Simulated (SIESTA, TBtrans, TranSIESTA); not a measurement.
# 13 atomic layers of Si(001), Si-terminated, between Al(100) leads (relaxed at zero bias, lead layers held): electron transport

Wanted: T(E) and the current-voltage curve of 13 atomic layers of Si(001), Si-terminated, between Al(100) leads (relaxed at zero bias, lead layers held). The current runs along the third cell vector; the first and last atoms are layers of the leads.

Program: SIESTA 5.4.2, TranSIESTA 5.4.2 and TBtrans 5.4.2. Level of theory: PBE, numerical atomic orbitals (DZP), PseudoDojo norm-conserving files converted to PSML; Green functions with half-infinite leads, in the first sound run; inputs show where later runs differ. Results are calculated unless marked as measured.

This is a report of a sequence of runs, with most program output left out.

### 1. Starting point

The cell holds 39 atoms: 26 Al and 13 Si. Cell: a = 4.040 Å, b = 4.040 Å, c = 42.585 Å, α = 90.0°, β = 90.0°, γ = 90.0°. Regions: left electrode layer, 8 atoms (8 Al); scattering region, 23 atoms (10 Al and 13 Si); right electrode layer, 8 atoms (8 Al). The structure's axis is c.

### 2. Relaxing the channel

The cell was put together by a script, and a conductance hangs on how the channel binds, so the channel relaxes first, in a cell of fixed length. The input lists the atoms that are held; the electrode layers are among them, since they must match the electrode run.

RELAX.fdf reads:

```
SystemLabel RELAX
NumberOfAtoms 39
NumberOfSpecies 2
%block ChemicalSpeciesLabel
  1 13 Al
  2 14 Si
%endblock ChemicalSpeciesLabel
LatticeConstant 1.0 Ang
%block LatticeVectors
  4.040000 0.000000 0.000000
  0.000000 4.040000 0.000000
  0.000000 0.000000 42.584746
%endblock LatticeVectors
AtomicCoordinatesFormat Ang
%block AtomicCoordinatesAndAtomicSpecies
  0.000000 0.000000 1.010000 1
  2.020000 2.020000 1.010000 1
  2.020000 0.000000 3.030000 1
  0.000000 2.020000 3.030000 1
  0.000000 0.000000 5.050000 1
  2.020000 2.020000 5.050000 1
  2.020000 0.000000 7.070000 1
  0.000000 2.020000 7.070000 1
  0.000000 0.000000 9.090000 1
  2.020000 2.020000 9.090000 1
  2.020000 0.000000 11.110000 1
  0.000000 2.020000 11.110000 1
  0.000000 0.000000 12.405994 2
  2.020000 0.000000 13.718724 2
  2.020000 2.020000 15.031454 2
  0.000000 2.020000 16.344183 2
  0.000000 0.000000 17.656913 2
  2.020000 0.000000 18.969643 2
  2.020000 2.020000 20.282373 2
  0.000000 2.020000 21.595103 2
  0.000000 0.000000 22.907833 2
  2.020000 0.000000 24.220563 2
  2.020000 2.020000 25.533293 2
  0.000000 2.020000 26.846022 2
  0.000000 0.000000 28.158752 2
  2.020000 0.000000 29.454746 1
  0.000000 2.020000 29.454746 1
  0.000000 0.000000 31.474746 1
  2.020000 2.020000 31.474746 1
  2.020000 0.000000 33.494746 1
  0.000000 2.020000 33.494746 1
  0.000000 0.000000 35.514746 1
  2.020000 2.020000 35.514746 1
  2.020000 0.000000 37.534746 1
  0.000000 2.020000 37.534746 1
  0.000000 0.000000 39.554746 1
  2.020000 2.020000 39.554746 1
  2.020000 0.000000 41.574746 1
  0.000000 2.020000 41.574746 1
%endblock AtomicCoordinatesAndAtomicSpecies
XC.Functional GGA
XC.Authors PBE
PAO.BasisSize DZP
PAO.EnergyShift 0.01 Ry
PAO.SplitNorm 0.15
Mesh.Cutoff 200 Ry
ElectronicTemperature 800 K
Spin non-polarized
MaxSCFIterations 100
SCF.MustConverge false
SCF.DM.Tolerance 0.001
SCF.H.Tolerance 0.01 eV
SCF.Mixer.Method Pulay
SCF.Mixer.Weight 0.05
SCF.Mixer.History 10
WriteMullikenPop 1
%block kgrid.MonkhorstPack
  3 0 0 0.0
  0 3 0 0.0
  0 0 1 0.0
%endblock kgrid.MonkhorstPack
MD.TypeOfRun Broyden
MD.Steps 20
MD.MaxForceTol 0.08 eV/Ang
MD.MaxDispl 0.15 Ang
Geometry.Must.Converge false
WriteForces true
WriteMDXmol true
%block Geometry.Constraints
  atom [1 -- 8]
  atom [32 -- 39]
%endblock Geometry.Constraints
```

Run with:

```bash
$ OMP_NUM_THREADS=1 mpirun -n 4 siesta RELAX.fdf > relax.out
```

The job ended after 19 min (4 MPI ranks of Intel Xeon Platinum 8259CL at 2.50GHz (Skylake/Cascade Lake), shared host; peak memory 1.4 GiB).

The steps of the relaxation:

```tsv
step	energy less that of the first step (eV)
1	0.0000
2	-0.3244
3	-0.6941
4	-0.6906
5	-0.7611
6	-0.7678
7	-0.7872
```

The atoms that moved most (Å):

```tsv
atom	dx	dy	dz	length
Si25	0.000	0.000	-0.169	0.169
Si13	0.000	0.000	0.169	0.169
Al27	0.000	0.000	0.160	0.160
Al11	0.000	0.000	-0.157	0.157
Al28	0.000	0.000	0.119	0.119
Al9	0.000	0.000	-0.105	0.105
Si14	0.000	0.000	0.104	0.104
Si24	0.000	0.000	-0.103	0.103
```

Final coordinates:

```xyz
39
Lattice="4.0400 0.0000 0.0000 0.0000 4.0400 0.0000 0.0000 0.0000 42.5847" Properties=species:S:1:pos:R:3 pbc="T T T"
Al    0.0000    0.0000    1.0100
Al    2.0200    2.0200    1.0100
Al    2.0200    0.0000    3.0300
Al    0.0000    2.0200    3.0300
Al    0.0000    0.0000    5.0500
Al    2.0200    2.0200    5.0500
Al    2.0200    0.0000    7.0700
Al    0.0000    2.0200    7.0700
Al    0.0000    0.0000    8.9848
Al    2.0200    2.0200    9.0580
Al    2.0200    0.0000   10.9527
Al    0.0000    2.0200   11.0276
Si    0.0000    0.0000   12.5747
Si    2.0200    0.0000   13.8227
Si    2.0200    2.0200   15.0879
Si    0.0000    2.0200   16.3659
Si    0.0000    0.0000   17.6630
Si    2.0200    0.0000   18.9710
Si    2.0200    2.0200   20.2825
Si    0.0000    2.0200   21.5938
Si    0.0000    0.0000   22.9016
Si    2.0200    0.0000   24.1984
Si    2.0200    2.0200   25.4766
Si    0.0000    2.0200   26.7429
Si    0.0000    0.0000   27.9899
Al    2.0200    0.0000   29.5399
Al    0.0000    2.0200   29.6147
Al    0.0000    0.0000   31.5933
Al    2.0200    2.0200   31.5178
Al    2.0200    0.0000   33.5533
Al    0.0000    2.0200   33.5248
Al    0.0000    0.0000   35.5147
Al    2.0200    2.0200   35.5147
Al    2.0200    0.0000   37.5347
Al    0.0000    2.0200   37.5347
Al    0.0000    0.0000   39.5547
Al    2.0200    2.0200   39.5547
Al    2.0200    0.0000   41.5747
Al    0.0000    2.0200   41.5747
```

This step gave:

| Property | Result |
| --- | --- |
| free energy | -3129.3919 eV |
| Fermi energy | -4.613 eV |
| orbitals | 507 |
| largest force component on a free atom | 0.07418 eV/Å |
| geometry steps | 8 |

The path lists 7 of the run's 8 geometries; the energy of the last one is missing from the table. From the first geometry to the last the energy changes by -0.792 eV.

### 3. One principal layer of the lead

This step: PBE, numerical atomic orbitals (DZP), PseudoDojo norm-conserving files converted to PSML; periodic bulk run (SIESTA 5.4.2).

System of this step: principal layer of the lead. The cell holds 8 atoms: 8 Al. Cell: a = 4.040 Å, b = 4.040 Å, c = 8.080 Å, α = 90.0°, β = 90.0°, γ = 90.0°. The structure's axis is c.

The half-infinite leads enter through self-energies, which come from the Hamiltonian of one bulk principal layer. This run also gives the lead's Fermi level, to which the junction is matched.

ELEC.fdf reads:

```
SystemLabel ELEC
NumberOfAtoms 8
NumberOfSpecies 2
%block ChemicalSpeciesLabel
  1 13 Al
  2 14 Si
%endblock ChemicalSpeciesLabel
LatticeConstant 1.0 Ang
%block LatticeVectors
  4.040000 0.000000 0.000000
  0.000000 4.040000 0.000000
  0.000000 0.000000 8.080000
%endblock LatticeVectors
AtomicCoordinatesFormat Ang
%block AtomicCoordinatesAndAtomicSpecies
  0.000000 0.000000 1.010000 1
  2.020000 2.020000 1.010000 1
  2.020000 0.000000 3.030000 1
  0.000000 2.020000 3.030000 1
  0.000000 0.000000 5.050000 1
  2.020000 2.020000 5.050000 1
  2.020000 0.000000 7.070000 1
  0.000000 2.020000 7.070000 1
%endblock AtomicCoordinatesAndAtomicSpecies
XC.Functional GGA
XC.Authors PBE
PAO.BasisSize DZP
PAO.EnergyShift 0.01 Ry
PAO.SplitNorm 0.15
Mesh.Cutoff 250 Ry
ElectronicTemperature 300 K
Spin non-polarized
MaxSCFIterations 200
SCF.MustConverge true
SCF.DM.Tolerance 0.0001
SCF.H.Tolerance 0.001 eV
SCF.Mixer.Method Pulay
SCF.Mixer.Weight 0.05
SCF.Mixer.History 10
WriteMullikenPop 1
%block kgrid.MonkhorstPack
  6 0 0 0.0
  0 6 0 0.0
  0 0 12 0.0
%endblock kgrid.MonkhorstPack
Diag.ParallelOverK true
TS.HS.Save true
TS.DE.Save true
```

Run with:

```bash
$ OMP_NUM_THREADS=1 mpirun -n 4 siesta ELEC.fdf > main.lead.out
```

The job ended after 34 s (4 MPI ranks; peak memory 0.89 GiB).

Numbers from this step:

```yaml
free_energy: -503.9435 eV
fermi_energy: -4.674 eV
orbitals: 104
largest_coupling_past_the_next_principal_layer: 0 eV
```

SIESTA lists orbital radii in bohr. The longest on the lead's atoms, 7.97 bohr, is 4.22 Å, so two such orbitals overlap up to 8.43 Å; the nearest atoms of layers two apart are 10.30 Å apart. The projectors of the pseudopotentials let the Hamiltonian reach a little farther than the overlap.

The open system couples each principal layer to its neighbours alone. The stored Hamiltonian has no element past the next layer.

### 4. Self-consistent junction, 0 V

This step: PBE, numerical atomic orbitals (DZP), PseudoDojo norm-conserving files converted to PSML; open system by non-equilibrium Green functions (TranSIESTA 5.4.2).

System of this step: 13 atomic layers of Si(001), Si-terminated, between Al(100) leads as built, then relaxed. The cell holds 39 atoms: 26 Al and 13 Si. Cell: a = 4.040 Å, b = 4.040 Å, c = 42.585 Å, α = 90.0°, β = 90.0°, γ = 90.0°. Regions: left electrode layer, 8 atoms (8 Al); scattering region, 23 atoms (10 Al and 13 Si); right electrode layer, 8 atoms (8 Al). The structure's axis is c.

Now the junction itself. A periodic cycle gives a start, then the density is found from Green functions with open boundaries, summed on a complex contour that starts below the deepest valence shell.

DEV.fdf reads:

```
SystemLabel DEV
NumberOfAtoms 39
NumberOfSpecies 2
%block ChemicalSpeciesLabel
  1 13 Al
  2 14 Si
%endblock ChemicalSpeciesLabel
LatticeConstant 1.0 Ang
%block LatticeVectors
  4.040000 0.000000 0.000000
  0.000000 4.040000 0.000000
  0.000000 0.000000 42.584746
%endblock LatticeVectors
AtomicCoordinatesFormat Ang
%block AtomicCoordinatesAndAtomicSpecies
  0.000000 0.000000 1.010000 1
  2.020000 2.020000 1.010000 1
  2.020000 0.000000 3.030000 1
  0.000000 2.020000 3.030000 1
  0.000000 0.000000 5.050000 1
  2.020000 2.020000 5.050000 1
  2.020000 0.000000 7.070000 1
  0.000000 2.020000 7.070000 1
  0.000000 0.000000 8.984800 1
  2.020000 2.020000 9.057970 1
  2.020000 0.000000 10.952731 1
  0.000000 2.020000 11.027623 1
  0.000000 0.000000 12.574737 2
  2.020000 0.000000 13.822667 2
  2.020000 2.020000 15.087935 2
  0.000000 2.020000 16.365880 2
  0.000000 0.000000 17.663010 2
  2.020000 0.000000 18.971012 2
  2.020000 2.020000 20.282474 2
  0.000000 2.020000 21.593839 2
  0.000000 0.000000 22.901607 2
  2.020000 -0.000000 24.198432 2
  2.020000 2.020000 25.476556 2
  0.000000 2.020000 26.742942 2
  -0.000000 -0.000000 27.989900 2
  2.020000 -0.000000 29.539926 1
  0.000000 2.020000 29.614664 1
  -0.000000 -0.000000 31.593269 1
  2.020000 2.020000 31.517798 1
  2.020000 0.000000 33.553294 1
  0.000000 2.020000 33.524773 1
  0.000000 0.000000 35.514746 1
  2.020000 2.020000 35.514746 1
  2.020000 0.000000 37.534746 1
  0.000000 2.020000 37.534746 1
  0.000000 0.000000 39.554746 1
  2.020000 2.020000 39.554746 1
  2.020000 0.000000 41.574746 1
  0.000000 2.020000 41.574746 1
%endblock AtomicCoordinatesAndAtomicSpecies
XC.Functional GGA
XC.Authors PBE
PAO.BasisSize DZP
PAO.EnergyShift 0.01 Ry
PAO.SplitNorm 0.15
Mesh.Cutoff 250 Ry
ElectronicTemperature 300 K
Spin non-polarized
MaxSCFIterations 200
SCF.MustConverge true
SCF.DM.Tolerance 0.002
SCF.H.Tolerance 0.03 eV
TS.SCF.DM.Tolerance 0.0001
TS.SCF.H.Tolerance 2.205e-04 Ry
SCF.Mixer.Method Pulay
SCF.Mixer.Weight 0.05
SCF.Mixer.History 10
WriteMullikenPop 1
%block kgrid.MonkhorstPack
  6 0 0 0.0
  0 6 0 0.0
  0 0 2 0.0
%endblock kgrid.MonkhorstPack
%block TS.Elecs
  Left
  Right
%endblock TS.Elecs
%block TS.Elec.Left
  HS ELEC.TSHS
  DM-init bulk
  chemical-potential Left
  semi-inf-direction -A3
  electrode-position 1
  bulk true
  Eta 0.0001 eV
  Out-of-core true
  tbt.Out-of-core false
%endblock TS.Elec.Left
%block TS.Elec.Right
  HS ELEC.TSHS
  DM-init bulk
  chemical-potential Right
  semi-inf-direction +A3
  electrode-position end -1
  bulk true
  Eta 0.0001 eV
  Out-of-core true
  tbt.Out-of-core false
%endblock TS.Elec.Right
%block TS.ChemPots
  Left
  Right
%endblock TS.ChemPots
%block TS.ChemPot.Left
  mu V/2
  contour.eq
    begin
      C-Left
      T-Left
    end
%endblock TS.ChemPot.Left
%block TS.Contour.C-Left
  part circle
  from -30.0 eV + V/2 to -10 kT + V/2
  points 25
  method g-legendre
%endblock TS.Contour.C-Left
%block TS.Contour.T-Left
  part tail
  from prev to inf
  points 10
  method g-fermi
%endblock TS.Contour.T-Left
%block TS.ChemPot.Right
  mu -V/2
  contour.eq
    begin
      C-Right
      T-Right
    end
%endblock TS.ChemPot.Right
%block TS.Contour.C-Right
  part circle
  from -30.0 eV - V/2 to -10 kT - V/2
  points 25
  method g-legendre
%endblock TS.Contour.C-Right
%block TS.Contour.T-Right
  part tail
  from prev to inf
  points 10
  method g-fermi
%endblock TS.Contour.T-Right
TS.Elecs.Neglect.Principal true
TS.Contours.Eq.Pole 2.5 eV
%block TS.Contours.nEq
  neq
%endblock TS.Contours.nEq
%block TS.Contour.nEq.neq
  part line
  from -|V|/2 - 5 kT to |V|/2 + 5 kT
  delta 0.02 eV
  method mid-rule
%endblock TS.Contour.nEq.neq
Diag.ParallelOverK true
SaveElectrostaticPotential true
DM.UseSaveDM true
SolutionMethod transiesta
TS.Voltage 0 eV
TS.SCF.dQ.Converge false
TS.Contours.nEq.Eta 0.005 eV
```

Run with:

```bash
$ OMP_NUM_THREADS=1 mpirun -n 4 siesta DEV.fdf > main.scf0.out
```

Elapsed: 16 min, on 4 MPI ranks; peak memory 1.8 GiB.

Numbers from this step:

| Item | Value |
| --- | --- |
| orbitals | 507 |
| excess charge of the open region | -0.0135 e |

The open region is not held to a fixed charge; it ends 0.013 electron under neutrality, which is small. The largest force on an atom between the electrode layers and over 3 Å from them is 0.45 eV/Å.

### 5. Transmission at zero bias

This step: PBE, numerical atomic orbitals (DZP), PseudoDojo norm-conserving files converted to PSML; open system by non-equilibrium Green functions (TBtrans 5.4.2).

With the Hamiltonian fixed, the transmission follows on an energy grid along the real axis; no further self-consistency is needed.

TBT.fdf reads:

```
TS.Voltage 0 eV
%block TBT.k
  12 0 0 0.0
  0 12 0 0.0
  0 0 1 0.0
%endblock TBT.k
%block TBT.Contour.line
  from -1.02 eV to 1.02 eV
  delta 0.04 eV
  method mid-rule
%endblock TBT.Contour.line
TBT.T.Bulk true
TBT.DOS.Gf true
TBT.T.Eig 0
TBT.Elecs.Eta 0.0001 eV
%include DEV.fdf
```

Run with:

```bash
$ OMP_NUM_THREADS=1 mpirun -n 4 tbtrans TBT.fdf > main.tbt0.out
```

Wall time 3.8 min (4 MPI ranks); peak memory 0.29 GiB.

Numbers from this step:

| Property | Result |
| --- | --- |
| transmission at the Fermi level | 0.02966 |
| open channels of the lead | 3.173 |
| conductance | 0.02986 G₀ |
| conductance per area | 1.42e13 S/m² |

One spin. Table of transmission by energy, zero at the Fermi level:

```tsv
energy (eV)	transmission
-1.000	0.315
-0.920	0.272
-0.880	0.243
-0.800	0.180
-0.720	0.111
-0.640	0.0874
-0.600	0.0894
-0.520	0.0661
-0.440	0.0441
-0.360	0.0321
-0.320	0.0285
-0.240	0.0251
-0.160	0.0205
-0.120	0.0215
-0.040	0.0298
0.000	0.0297
0.040	0.0293
0.120	0.0404
0.160	0.0488
0.240	0.0517
0.320	0.0793
0.360	0.0691
0.440	0.0814
0.520	0.113
0.600	0.147
0.640	0.162
0.720	0.166
0.800	0.165
0.880	0.221
0.920	0.242
1.000	0.263
```

At the mean Fermi level; k in fractions of b1, b2. Transmission by k, the first 40 of 74 rows:

```tsv
k1	k2	weight	t
-0.4167	0	0.01389	0.002834
-0.3333	0	0.01389	0.03701
-0.25	0	0.01389	0.04989
-0.1667	0	0.01389	0.05541
-0.08333	0	0.01389	0.2317
0	0	0.006944	1.598
0.5	0	0.006944	5.07e-7
-0.4167	0.08333	0.01389	0.001254
-0.3333	0.08333	0.01389	0.00676
-0.25	0.08333	0.01389	3.91e-4
-0.1667	0.08333	0.01389	0.00657
-0.08333	0.08333	0.01389	0.07138
0	0.08333	0.01389	0.2242
0.08333	0.08333	0.01389	0.07138
0.1667	0.08333	0.01389	0.00657
0.25	0.08333	0.01389	3.91e-4
0.3333	0.08333	0.01389	0.00676
0.4167	0.08333	0.01389	0.001254
0.5	0.08333	0.01389	0.001162
-0.4167	0.1667	0.01389	0.00126
-0.3333	0.1667	0.01389	9.32e-4
-0.25	0.1667	0.01389	0.001933
-0.1667	0.1667	0.01389	0.006549
-0.08333	0.1667	0.01389	0.006637
0	0.1667	0.01389	0.0538
0.08333	0.1667	0.01389	0.006637
0.1667	0.1667	0.01389	0.006549
0.25	0.1667	0.01389	0.001933
0.3333	0.1667	0.01389	9.32e-4
0.4167	0.1667	0.01389	0.00126
0.5	0.1667	0.01389	1.15e-5
-0.4167	0.25	0.01389	0.004281
-0.3333	0.25	0.01389	0.006168
-0.25	0.25	0.01389	0.008149
-0.1667	0.25	0.01389	0.001991
-0.08333	0.25	0.01389	3.20e-4
0	0.25	0.01389	0.04718
0.08333	0.25	0.01389	3.20e-4
0.1667	0.25	0.01389	0.001991
0.25	0.25	0.01389	0.008149
```

Mulliken DOS an atom, one spin over height of the atomic layer and energy from the Fermi level.

Ten even steps from '0' (0.018 states/eV) to '9' (0.261 states/eV), each cell a mean:
```
787754433344577888
687754333334577886
687643221223467876
687643333344689997
688743332333478876
687642221223588987
688632111112367776
799842211122379876
687621100111368876
677521100011257766
676421000001246776
676421000001246776
676410000000146676
676410000000146675
666310000000146675
678511000001158765
666421100011236665
666421100011246675
677532222222347775
689742332222357776
566433333333346676
566443444443346665
```
Columns: height of the atomic layer (Å) from 9.02 to 33.5 (not evenly spaced); rows upwards: energy from the Fermi level (eV) from -1 to 1.

One spin. The open channels of the lead by energy, zero at the Fermi level:

```tsv
energy (eV)	open channels of the lead
-1.000	3.09
-0.960	3.14
-0.880	3.14
-0.840	3.09
-0.800	3.09
-0.720	3.03
-0.680	3.03
-0.640	3.03
-0.560	3.01
-0.520	3.01
-0.440	3.01
-0.400	3.06
-0.360	3.12
-0.280	3.14
-0.240	3.20
-0.200	3.26
-0.120	3.26
-0.080	3.31
-0.040	3.31
0.000	3.17
0.040	3.23
0.080	3.23
0.120	3.17
0.200	3.13
0.240	3.13
0.280	3.19
0.360	3.35
0.400	3.35
0.440	3.30
0.520	3.55
0.560	3.55
0.640	3.60
0.680	3.60
0.720	3.66
0.800	3.60
0.840	3.49
0.880	3.55
0.960	3.60
1.000	3.66
```

One spin; device region. Density of states, device against energy, zero at the Fermi level; read off at these points:

```tsv
energy (eV)	density of states, device (states/eV)
-1.000	3.38
-0.920	3.40
-0.880	3.29
-0.800	3.90
-0.720	3.67
-0.640	2.93
-0.600	2.78
-0.520	2.76
-0.440	3.32
-0.360	2.67
-0.320	2.66
-0.240	2.69
-0.160	2.67
-0.120	2.74
-0.040	2.94
0.000	2.92
0.040	2.81
0.120	2.92
0.160	3.05
0.240	3.28
0.320	3.95
0.360	3.58
0.440	3.48
0.480	4.33
0.520	3.47
0.600	3.76
0.640	3.81
0.680	5.02
0.720	3.38
0.800	3.65
0.880	4.08
0.920	4.06
1.000	4.31
```

The conductance is 0.0299 G0. By hand: With G0 = 2e²/h = 77.48 µS, G = 0.0299 × 77.48 µS = 2.31 µS, a resistance of 432 kΩ a cell. Per area that is a resistance of 0.0705 Ω µm². The largest transmission lies at normal incidence, 1.6.

### 6. Self-consistent junction under bias

This step: PBE, numerical atomic orbitals (DZP), PseudoDojo norm-conserving files converted to PSML; open system by non-equilibrium Green functions (TranSIESTA 5.4.2).

The lower lead's level is set to +0.075 eV and the upper one's to -0.075 eV. The run starts from the density of the voltage before, since a large jump in bias often fails to converge.

Edit DEV.fdf of step 4 so:

```diff
@@ -63,3 +63,3 @@
 Spin non-polarized
-MaxSCFIterations 200
+MaxSCFIterations 120
 SCF.MustConverge true
@@ -68,6 +68,6 @@
 TS.SCF.DM.Tolerance 0.0001
-TS.SCF.H.Tolerance 2.205e-04 Ry
+TS.SCF.H.Tolerance 3.675e-04 Ry
 SCF.Mixer.Method Pulay
 SCF.Mixer.Weight 0.05
-SCF.Mixer.History 10
+SCF.Mixer.History 4
 WriteMullikenPop 1
@@ -163,3 +163,3 @@
 SolutionMethod transiesta
-TS.Voltage 0 eV
+TS.Voltage 0.15 eV
 TS.SCF.dQ.Converge false
```

Run with:

```bash
$ OMP_NUM_THREADS=1 mpirun -n 4 siesta DEV.fdf > main.scf0.15.out
```

The job ended after 68 min (4 MPI ranks; peak memory 1.4 GiB).

The run stopped without converging, so none of its numbers is a property of the system.

Under bias the cycle did not settle; smaller steps in voltage or gentler mixing are the usual cure. The sweep ends here.

### 7. What came out

```
conductance, first run                                                               : 0.0299 G₀
largest force component left on a free atom in the relaxation shown, at its settings : 0.0742 eV/Å
```

The zero-bias conductance is 0.0299 G0; for this first case no current-voltage curve was obtained, because fewer than two biased runs ended. The junction passes 0.92 % of what the lead's channels allow. The transverse mesh and the energy step were not refined, so the conductance is not shown to be converged. TranSIESTA warns that the electrodes have fewer than the 20 k-points along the current that it recommends. The barrier is strained to the lead's lattice, with one termination and registry; semilocal functionals give it too small a gap.

[Logs are printed without paths, hosts, clocks, repeated set-up lines and the standing remarks that a program may print on its own settings, such as how far it seeks lower states.]

[Hosts, paths, dates, database ids (printed as entryN), source tags and the programs' standing remarks are cut or masked in the printed files.]
